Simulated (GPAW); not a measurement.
```cif
data_mo14pd
_symmetry_space_group_name_H-M 'P 1'
_symmetry_Int_Tables_number 1
_cell_length_a 9.0000
_cell_length_b 9.0000
_cell_length_c 31.7000
_cell_angle_alpha 90.000
_cell_angle_beta 90.000
_cell_angle_gamma 90.000
_cell_volume 2567.70
loop_
_atom_site_label
_atom_site_type_symbol
_atom_site_fract_x
_atom_site_fract_y
_atom_site_fract_z
_atom_site_occupancy
Mo1 Mo 0.50000 0.50000 0.03549 1
Mo2 Mo 0.50000 0.50000 0.10647 1
Mo3 Mo 0.50000 0.50000 0.17744 1
Mo4 Mo 0.50000 0.50000 0.24842 1
Mo5 Mo 0.50000 0.50000 0.31940 1
Mo6 Mo 0.50000 0.50000 0.39038 1
Mo7 Mo 0.50000 0.50000 0.46136 1
Pd8 Pd 0.72561 0.50000 0.50000 1
Mo9 Mo 0.50000 0.50000 0.53864 1
Mo10 Mo 0.50000 0.50000 0.60962 1
Mo11 Mo 0.50000 0.50000 0.68060 1
Mo12 Mo 0.50000 0.50000 0.75158 1
Mo13 Mo 0.50000 0.50000 0.82256 1
Mo14 Mo 0.50000 0.50000 0.89353 1
Mo15 Mo 0.50000 0.50000 0.96451 1
_calc_subject 'A Mo chain with a Pd atom bridging one bond: transmission at several levels'
_calc_method 'GPAW LCAO, PAW setups; Landauer transmission from Green's functions with principal layers (ASE), zero bias (and 1 further level or step)'
_calc_program 'GPAW 26.7.0'
_calc_settings_of_one_run 'DZP basis, PBE, grid spacing 0.2 Å, smearing width 0.1 eV, energies (-2, 2, 0.05) eV, broadening 0.0001 eV, 1×1×3 SCF mesh, 10 k-points along the leads, period 11.25 Å, temperature 300 K, bias (0.1, 0.2, 0.5, 1, 1.5, 2) V'
_calc_cost '6 runs, 36 min in all on 1 thread of Arm Neoverse N1, shared host (the runs of this entry)'
_calc_notes 'The geometry was built from estimated bond lengths and not relaxed, so the numbers describe this model structure. The run had no spin polarisation, so a magnetic state, which chains and small molecules with open shells often have, wasn’t tested. The currents use the zero-bias T(E) throughout, which holds only while the bias is small against the distance to the nearest feature.'
_calc_conductance '4.54 G₀'
_calc_transmission_at_the_fermi_level_mean_of_the_spins '4.55'
```

[Logs are printed without paths, hosts, clocks, repeated set-up lines and the standing remarks that a program may print on its own settings, such as how far it seeks lower states.]

[Hosts, paths, dates, database ids (printed as entryN), source tags and the programs' standing remarks are cut or masked in the printed files.]
